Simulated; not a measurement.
# Zr2NOS MXene bilayer, like faces together: dipole of the cell against applied field, fitted and tested on a withheld row

System: Zr2NOS MXene bilayer, like faces together, 2 S, 4 Zr, 2 N and 2 O in the cell. Cell as run: a = 3.325, b = 3.325, c = 29.832 Å, angles 90.0, 90.0, 120.0°, 10 atoms. From the study “Zr2NOS MXene bilayer (like faces together) in a perpendicular field”.

Method: plane-wave DFT, PBEsol-D3(BJ), built-in PAW; response to a field along the normal, atoms held. The program's warnings: xc potential rough in thin density. There is no gap over 0.03 eV, with or without the field. The first relaxation ran with spin and lost its moment, and the later runs have none; other magnetic states were not tried. Spin-orbit coupling is left out.

Results; the value marked ? is withheld:

```csv
applied field (V/Å),dipole of the cell (e·Å)
-0.25,-0.1674
-0.03,-0.0081
0,0.0136
0.03,0.0353
0.15,0.1222
0.25,?
```

**Question.** Fit the rows given and predict the dipole of the cell at applied field = 0.25 V/Å.

**Law.** In a weak field the induced dipole is proportional to the field, so the points should lie on a straight line whose intercept is the permanent dipole. In symbols, p = c0 + c1 F, with dipole of the cell in e·Å.

**Fit.** Least squares on 5 rows: the means are -0.02 for F and -8.8000e-4 for the value; the sums about the means are Sxx = 0.0848 and Sxy = 0.061394. So c1 = Sxy/Sxx = 0.723986 and c0 = -8.8000e-4 − c1 × (-0.02) = 0.0136.

```csv
applied field (V/Å),computed,fit,computed − fit
-0.25,-0.1674,-0.16740,0.00000
-0.03,-0.0081,-0.00812,0.00002
0,0.0136,0.01360,0.00000
0.03,0.0353,0.03532,-0.00002
0.15,0.1222,0.12220,0.00000
```

The slope, 0.724 e Å²/V, is the response of the cell; times 14.40 eV Å it is a polarisability volume α of 10.4 Å³. Over the cell's area of 9.573 Å², 4πα/A = 13.7 Å, which in a slab model is d (1 − 1/ε).

**Prediction.** At applied field = 0.25 V/Å the law predicts 0.19460 e·Å. The computed value is 0.1946 e·Å, within one unit of its last digit of the prediction. The row lies beyond the fitted rows, so this is an extrapolation. The miss is of the size of the rounding of the printed values.

Measured cost of this study's runs, whether or not they are used above (PBEsol-D3(BJ), Zr2SNO, 10 atoms, k-mesh 18×18×1, cutoff 420 eV), all on 4 threads of Arm Neoverse V1, shared host:

| run | runs | wall time |
| --- | --- | --- |
| SCF, bands and DOS | 2 | 51 to 56 s each |
| SCF and bands | 4 | 38 to 39 s each |

[Logs are printed without paths, hosts, clocks, repeated set-up lines and the standing remarks that a program may print on its own settings, such as how far it seeks lower states.]

[Hosts, paths, dates, database ids (printed as entryN), source tags and the programs' standing remarks are cut or masked in the printed files.]

[Maps of the electrostatic potential energy from the program leave out the sawtooth potential of an applied field or a dipole correction, so their vacuum need not be flat; planar profiles and work functions include it.]
